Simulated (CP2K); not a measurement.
# Core excitations of trichloroethylene

Wanted: line positions and strengths at the Cl L₂,₃ and C K edges of trichloroethylene.

Method: linear-response TDDFT with core-valence separation, all-electron GAPW, in CP2K 2026.2.

**1. The starting structure**

Bond lengths: Cl1–C2 1.715 Å, C2–C3 1.335 Å, C3–Cl4 1.726 Å, C3–Cl5 1.731 Å, C2–H6 1.083 Å. Angles: Cl1–C2–C3 125.9°, Cl1–C2–H6 111.1°, C3–C2–H6 123.1°, C2–C3–Cl4 123.4°, C2–C3–Cl5 119.5°, Cl4–C3–Cl5 117.1°.

**2. Relaxing the start structure**

The start structure is a rough guess, built from the bonding pattern.

Input file run.inp:

```
&GLOBAL
  PROJECT mol
  RUN_TYPE GEO_OPT
  PRINT_LEVEL LOW
  PREFERRED_DIAG_LIBRARY SCALAPACK
&END GLOBAL
&MOTION
  &GEO_OPT
    OPTIMIZER BFGS
    MAX_ITER 60
    MAX_FORCE 6.0E-4
    MAX_DR 6.0E-3
    RMS_DR 3.0E-3
  &END GEO_OPT
&END MOTION
&FORCE_EVAL
  &DFT
    BASIS_SET_FILE_NAME BASIS_MOLOPT_UZH
    POTENTIAL_FILE_NAME POTENTIAL_UZH
    CHARGE 0
    &MGRID
      CUTOFF 320
      REL_CUTOFF 40
    &END MGRID
    &SCF
      EPS_SCF 1.0E-6
      MAX_SCF 60
    &END SCF
    &XC
      &XC_FUNCTIONAL PBE
      &END XC_FUNCTIONAL
    &END XC
  &END DFT
  &SUBSYS
    &CELL
      ABC 11 11 11
      PERIODIC XYZ
    &END CELL
    &TOPOLOGY
      &CENTER_COORDINATES
      &END CENTER_COORDINATES
    &END TOPOLOGY
    &COORD
      Cl    1.938900    0.946800   -0.013000
      C     0.673200   -0.209900   -0.023900
      C    -0.634000    0.060300    0.017600
      Cl   -1.271400    1.662400    0.090700
      Cl   -1.773400   -1.242200   -0.001600
      H     1.066800   -1.217300   -0.069700
    &END COORD
    &KIND Cl
      BASIS_SET TZV2P-MOLOPT-PBE-GTH-q7
      POTENTIAL GTH-PBE-q7
    &END KIND
    &KIND C
      BASIS_SET TZV2P-MOLOPT-PBE-GTH-q4
      POTENTIAL GTH-PBE-q4
    &END KIND
    &KIND H
      BASIS_SET TZV2P-MOLOPT-PBE-GTH-q1
      POTENTIAL GTH-PBE-q1
    &END KIND
  &END SUBSYS
&END FORCE_EVAL
```

The run is started by

```sh
$ OMP_NUM_THREADS=2 cp2k.psmp -i run.inp -o run.out
```

Numbers of over 12 decimals in the logs are rounded to 6 here.

What it wrote:

```text
 [... set-up and first SCF ...]
    15 DIIS/Diag.  0.43E-06    0.8     0.00000045       -56.8814384802 -4.61E-12
  *** SCF run converged in    15 steps ***
  Electronic density on regular grids:        -30.0000000000       -0.0000000000
  Core density on regular grids:               29.9999999975       -0.0000000025
  Total charge density on r-space grids:       -0.0000000025
  Total charge density g-space grids:          -0.0000000025
  Overlap energy of the core charge distribution:               1.27693e-06
[...]
Total charge density on r-space grids:       -0.0000000026
  Total charge density g-space grids:          -0.0000000026
  Overlap energy of the core charge distribution:               1.06983e-06
  Self energy of the core charge distribution:               -129.174766
  Core Hamiltonian energy:                                     31.849149
  Hartree energy:                                              52.936525
  Exchange-correlation energy:                                -12.493039
  Total energy:                                               -56.882131
 ENERGY| Total FORCE_EVAL ( QS ) energy [hartree]            -56.882131
```

The job ended after 60 s (2 threads of Arm Neoverse V1, shared host; peak memory 0.73 GiB).

The optimisation converged. Bond lengths (Å): Cl1–C2 1.717, C2–C3 1.345, C3–Cl4 1.718, C3–Cl5 1.731, C–H 1.087.

**3. Cl L₂,₃ edge, PBEh(45%), aug-pc-1**

One atom of each bonding pattern is excited: Cl1 (bonded to C) and Cl4 (bonded to C). In this conformer some atoms with the same bonds differ in their surroundings; their lines aren't computed.

Input file run.inp:

```
&GLOBAL
  PROJECT mol
  RUN_TYPE ENERGY
  PRINT_LEVEL LOW
  PREFERRED_DIAG_LIBRARY SCALAPACK
&END GLOBAL
&FORCE_EVAL
  &DFT
    BASIS_SET_FILE_NAME EMSL_BASIS_SETS
    POTENTIAL_FILE_NAME POTENTIAL
    AUTO_BASIS RI_XAS MEDIUM
    CHARGE 0
    &MGRID
      CUTOFF 300
      REL_CUTOFF 50
      NGRIDS 5
    &END MGRID
    &QS
      METHOD GAPW
    &END QS
    &POISSON
      PERIODIC NONE
      PSOLVER WAVELET
    &END POISSON
    &SCF
      SCF_GUESS ATOMIC
      EPS_SCF 1.0E-07
      MAX_SCF 60
    &END SCF
    &RELATIVISTIC
      METHOD ZORA
      ZORA_TYPE MP
      TRANSFORMATION ATOM
    &END RELATIVISTIC
    &XC
      &XC_FUNCTIONAL
        &HYB_GGA_XC_PBEH
          _BETA 0.45
        &END HYB_GGA_XC_PBEH
      &END XC_FUNCTIONAL
      &HF
        FRACTION 0.45
        &MEMORY
          MAX_MEMORY 3600
        &END MEMORY
      &END HF
    &END XC
    &XAS_TDP
      &DONOR_STATES
        DEFINE_EXCITED BY_INDEX
        ATOM_LIST 1 4
        STATE_TYPES 2p 2p
        N_SEARCH 17
        LOCALIZE
      &END DONOR_STATES
      TAMM_DANCOFF T
      N_EXCITED 16
      EXCITATIONS RCS_SINGLET
      EXCITATIONS RCS_TRIPLET
      SOC
      GRID Cl 150 200
      &KERNEL
        RI_REGION 3
        &XC_FUNCTIONAL
          &HYB_GGA_XC_PBEH
            _BETA 0.45
          &END HYB_GGA_XC_PBEH
        &END XC_FUNCTIONAL
        &EXACT_EXCHANGE
          FRACTION 0.45
        &END EXACT_EXCHANGE
      &END KERNEL
    &END XAS_TDP
    &LOCALIZE
    &END LOCALIZE
  &END DFT
  &SUBSYS
    &CELL
      ABC 12 12 12
      PERIODIC NONE
    &END CELL
    &TOPOLOGY
      &CENTER_COORDINATES
      &END CENTER_COORDINATES
    &END TOPOLOGY
    &COORD
      Cl    1.926640    0.979242   -0.011135
      C     0.694946   -0.217222   -0.023546
      C    -0.620083    0.060769    0.016527
      Cl   -1.269826    1.649506    0.089413
      Cl   -1.776499   -1.226511   -0.001818
      H     1.044822   -1.245783   -0.069441
    &END COORD
    &KIND Cl
      BASIS_SET aug-pc-1
      POTENTIAL ALL
    &END KIND
    &KIND C
      BASIS_SET aug-pc-1
      POTENTIAL ALL
    &END KIND
    &KIND H
      BASIS_SET aug-pc-1
      POTENTIAL ALL
    &END KIND
  &END SUBSYS
&END FORCE_EVAL
```

What it wrote:

```text
[banner, memory and clock lines left out]
 [... set-up lines ...]
 [... banner ...]
 TOTAL NUMBERS AND MAXIMUM NUMBERS
  Total number of            - Atomic kinds:                                   3
                             - Atoms:                                          6
                             - Shell sets:                                    45
                             - Shells:                                        56
                             - Primitive Cartesian functions:                106
                             - Cartesian basis functions:                    146
                             - Spherical basis functions:                    136
  Maximum angular momentum of the orbital basis functions:                     2
 SCF PARAMETERS         Density guess:                                    ATOMIC
                        max_scf:                                              60
                        max_scf_history:                                       0
                        max_diis:                                              4
                        eps_scf:                                        1.00E-07
                        eps_scf_history:                                0.00E+00
                        eps_diis:                                       1.00E-01
                        eps_eigval:                                     1.00E-05
                        level_shift [a.u.]:                             0.000000
                        Mixing method:                           DIRECT_P_MIXING
                        No outer SCF
 Extrapolation method: initial_guess
 Number of electrons:                                                         64
 Number of occupied orbitals:                                                 32
 Number of molecular orbitals:                                                32
 Number of orbital functions:                                                136
 Number of independent orbital functions:                                    136
 SCF WAVEFUNCTION OPTIMIZATION
  Step     Update method      Time    Convergence         Total energy    Change
     1 P_Mix/Diag. 0.40E+00    9.4     0.41440339     -1464.0843804821 -1.46E+03
     2 P_Mix/Diag. 0.40E+00    2.1     0.35908617     -1463.5529984810  5.31E-01
     3 P_Mix/Diag. 0.40E+00    2.1     0.25874316     -1463.3003706490  2.53E-01
     4 P_Mix/Diag. 0.40E+00    2.0     0.18560326     -1463.1733991900  1.27E-01
     5 P_Mix/Diag. 0.40E+00    1.9     0.13020971     -1463.1063882277  6.70E-02
     6 P_Mix/Diag. 0.40E+00    1.9     0.08985057     -1463.0696105235  3.68E-02
     7 DIIS/Diag.  0.31E-02    2.0     0.07369564     -1463.0488323950  2.08E-02
     8 DIIS/Diag.  0.36E-03    1.9     0.00189643     -1463.0196463407  2.92E-02
     9 DIIS/Diag.  0.92E-03    2.0     0.00283739     -1463.0196431411  3.20E-06
    10 DIIS/Diag.  0.68E-04    2.0     0.00012226     -1463.0196468476 -3.71E-06
    11 DIIS/Diag.  0.22E-04    2.1     0.00004144     -1463.0196468619 -1.43E-08
    12 DIIS/Diag.  0.33E-05    2.0     0.00000660     -1463.0196468629 -9.59E-10
    13 DIIS/Diag.  0.24E-05    2.0     0.00000212     -1463.0196468629 -1.23E-11
    14 DIIS/Diag.  0.96E-06    2.0     0.00000062     -1463.0196468629 -9.78E-12
    15 DIIS/Diag.  0.39E-06    2.0     0.00000020     -1463.0196468629 -1.36E-12
    16 DIIS/Diag.  0.25E-06    2.0     0.00000016     -1463.0196468629  6.82E-13
    17 DIIS/Diag.  0.68E-07    1.9     0.00000003     -1463.0196468629 -4.55E-13
  *** SCF run converged in    17 steps ***
  Electronic density on regular grids:        -38.6094137322       25.3905862678
  Core density on regular grids:               64.0000000000       -0.0000000000
  Hard and soft densities (Lebedev):         -165.2813014521     -139.8907165329
  Total Rho_soft + Rho1_hard - Rho1_soft      -63.9999986514
  Total charge density (r-space):               0.0000013486
  Total Rho_soft + Rho0_soft (g-space):        -0.0000001835
  Overlap energy of the core charge distribution:               4.75124e-06
  Self energy of the core charge distribution:               -656.163246
  Core Hamiltonian energy:                                   -817.473162
  Hartree energy:                                             182.645964
  Exchange-correlation energy:                                -12.087918
  Hartree-Fock Exchange energy:                               -42.007918
  GAPW| Exc from hard and soft atomic rho1:                   -41.455157
  GAPW| local Eh = 1 center integrals:                        -76.478214
  Total energy:                                             -1463.019647
  !===========================================================================!
  !                              XAS TDP                                      !
  !    Starting TDDFPT driven X-rays absorption spectroscopy calculations     !
  !===========================================================================!
  # Create and initialize the XAS_TDP environment
 LOCALIZE| The spread relative to a set of orbitals is computed
 LOCALIZE| Orbitals to be localized: Those with index between          1 and       17
 LOCALIZE| Spread defined by the Berry phase operator
 LOCALIZE| Optimal unitary transformation generated by Jacobi algorithm
  XAS_TDP| Reference calculation: Restricted Closed-Shell Kohn-Sham
  XAS_TDP| Tamm-Dancoff Approximation (TDA): On
  XAS_TDP| Transition Dipole Representation: VELOCITY
  XAS_TDP| EPS_PGF_XAS: 1.0E-05 (= EPS_PGF_ORB)
  XAS_TDP| EPS_FILTER: 1.0E-10
  XAS_TDP| Radial Grid(s) Info: Kind,  na,  nr
                                  Cl, 150, 200
  XAS_TDP| RI Region's Radius:  3.00 Ang
  XAS_TDP| XC Kernel Functional(s) used for the kernel:
 [... set-up lines ...]
  XAS_TDP| Exact Exchange Kernel: Yes
  EXACT_EXCHANGE| Scale: 0.450
  EXACT_EXCHANGE| Potential : Coulomb
  EXACT_EXCHANGE| EPS_SCREENING: 1.0E-08
  XAS_TDP| Overlap matrix occupation:  1.00
  # Localizing core orbitals for better identification
    Spread Functional     sum_in -w_i ln(|z_in|^2)    sum_in w_i(1-|z_in|^2)
                          sum_in w_i(1-|z_in|^2)/n
    Initial Spread (Berry) :                 2.9226291185        2.9138092991
                                             0.1714005470
    Localization by iterative Jacobi rotation
    Localization  for spin   1 converged in   4920 iterations
    Spread Functional     sum_in -w_i ln(|z_in|^2)    sum_in w_i(1-|z_in|^2)
                          sum_in w_i(1-|z_in|^2)/n
    Total Spread (Berry) :                   2.2467404503        2.2421324036
                                             0.1318901414
  # Diagonalize localized MOs wrt the KS matrix in the subspace of each excited
    atom for better donor state identification.
  # Assign the relevant subset of the   17  lowest energy MOs to excited atoms
                    Associated    Associated        Distance to   MO spread (Ang^2)
  Spin  MO index    atom index     atom kind    MO center (Ang)   -w_i ln(|z_ij|^2)
     1         2             4            Cl          1.845E-06           3.130E-03
     1         3             1            Cl          1.703E-06           3.130E-03
     1         7             4            Cl          1.671E-03           6.536E-02
     1         8             1            Cl          1.693E-03           6.536E-02
     1        10             4            Cl          1.567E-03           5.756E-02
     1        11             1            Cl          1.591E-03           5.754E-02
     1        14             4            Cl          2.071E-05           5.747E-02
     1        15             4            Cl          3.636E-05           5.744E-02
     1        16             1            Cl          2.152E-05           5.747E-02
     1        17             1            Cl          2.264E-05           5.744E-02
  # Integrating the xc kernel on the atomic grids ...
      Excited atom, natoms in RI_REGION:
                 1                    4
                 4                    4
  # Computing the RI 3-center Coulomb integrals ...
  # Computing the RI 3-center Exchange integrals for batch    1(/   1) of 2 atoms of kind: Cl
  # Start of calculations for donor state of type 2p for atom   1 of kind Cl
    The following localized MO(s) have been associated with the donor state(s)
    based on the overlap with the components of a minimal STO basis:
                                             Spin   MO index     overlap(sum)
                                                1         11          1.45102
                                                1         16          1.41617
                                                1         17          1.05607
    The next best overlap for spin 1 is 0.00930 for MO with index    8
    Mulliken population analysis retricted to the associated MO(s) yields:
                                                  Spin  MO index     charge
                                                     1        11      1.000
                                                     1        16      1.000
                                                     1        17      1.001
    Calculations done:
    First singlet XAS excitation energy (eV):                199.996705
    First triplet XAS excitation energy (eV):                199.746897
    First SOC XAS excitation energy (eV):                    199.227113
  # Start of calculations for donor state of type 2p for atom   4 of kind Cl
    The following localized MO(s) have been associated with the donor state(s)
    based on the overlap with the components of a minimal STO basis:
                                             Spin   MO index     overlap(sum)
                                                1         10          1.33991
                                                1         14          1.30851
                                                1         15          1.05660
    The next best overlap for spin 1 is 0.00875 for MO with index    7
    Mulliken population analysis retricted to the associated MO(s) yields:
                                                  Spin  MO index     charge
                                                     1        10      1.000
                                                     1        14      1.000
                                                     1        15      1.001
    Calculations done:
    First singlet XAS excitation energy (eV):                199.834983
    First triplet XAS excitation energy (eV):                199.586327
    First SOC XAS excitation energy (eV):                    199.065845
  !===========================================================================!
  !     End of TDDFPT driven X-rays absorption spectroscopy calculations      !
  !===========================================================================!
 ENERGY| Total FORCE_EVAL ( QS ) energy [hartree]          -1463.019647
```

It took 59 s on 2 threads; peak memory 1.4 GiB; 98 s of CPU time.

136 basis functions. The leading line of an atom is its first one with 35 % of the strongest within 2.5 eV of its lowest line over the strength cut. The first lines with a strength over 0.0003, states within 0.01 eV together:

| atom | energy (eV) | states | strength, one atom |
| --- | --- | --- | --- |
| Cl1 (bonded to C) | 199.39 | 2 | 0.0075 |
|  | 200.64 | 1 | 0.0003 |
|  | 200.91 | 2 | 0.0051 |
|  | 202.03 | 2 | 0.0005 |
|  | 202.14 | 1 | 0.0004 |
|  | 202.22 | 1 | 0.0016 |
|  | 202.95 | 1 | 0.0004 |
| Cl4 (bonded to C) | 199.22 | 2 | 0.0071 |
|  | 200.73 | 2 | 0.0041 |
|  | 200.82 | 3 | 0.0010 |
|  | 202.27 | 4 | 0.0007 |
|  | 202.34 | 1 | 0.0003 |
|  | 202.40 | 2 | 0.0005 |
|  | 202.58 | 1 | 0.0019 |

Broadened with Gaussians of full width 0.5 eV, alike atoms added (oscillator strength per eV; rows of zeros left out):

| E (eV) | sum | Cl1 | Cl4 |
| --- | --- | --- | --- |
| 198.75 | 0.001 | 0.000 | 0.001 |
| 199.00 | 0.010 | 0.003 | 0.008 |
| 199.25 | 0.025 | 0.011 | 0.013 |
| 199.50 | 0.018 | 0.012 | 0.006 |
| 199.75 | 0.004 | 0.003 | 0.001 |
| 200.25 | 0.001 | 0.000 | 0.001 |
| 200.50 | 0.008 | 0.003 | 0.005 |
| 200.75 | 0.019 | 0.009 | 0.011 |
| 201.00 | 0.015 | 0.009 | 0.006 |
| 201.25 | 0.004 | 0.003 | 0.001 |
| 201.75 | 0.001 | 0.001 | 0.000 |
| 202.00 | 0.006 | 0.004 | 0.002 |
| 202.25 | 0.010 | 0.005 | 0.005 |
| 202.50 | 0.009 | 0.002 | 0.006 |
| 202.75 | 0.005 | 0.002 | 0.003 |
| 203.00 | 0.003 | 0.002 | 0.001 |
| 203.25 | 0.003 | 0.002 | 0.001 |
| 203.50 | 0.005 | 0.003 | 0.002 |
| 203.75 | 0.008 | 0.004 | 0.003 |
| 204.00 | 0.008 | 0.003 | 0.005 |
| 204.25 | 0.006 | 0.003 | 0.004 |
| 204.50 | 0.006 | 0.004 | 0.002 |
| 204.75 | 0.007 | 0.004 | 0.002 |
| 205.00 | 0.008 | 0.004 | 0.004 |
| 205.25 | 0.008 | 0.004 | 0.004 |
| 205.50 | 0.008 | 0.004 | 0.004 |
| 205.75 | 0.008 | 0.003 | 0.006 |
| 206.00 | 0.005 | 0.002 | 0.003 |
| 206.25 | 0.003 | 0.002 | 0.001 |
| 206.50 | 0.006 | 0.003 | 0.002 |
| 206.75 | 0.009 | 0.004 | 0.005 |

(Continued in part 2 of 3.)

[Banner, clock and machine lines of the logs are left out without a mark of their own.]

[Logs are printed without paths, hosts, clocks, repeated set-up lines and the standing remarks that a program may print on its own settings, such as how far it seeks lower states.]

[Hosts, paths, dates, database ids (printed as entryN), source tags and the programs' standing remarks are cut or masked in the printed files.]
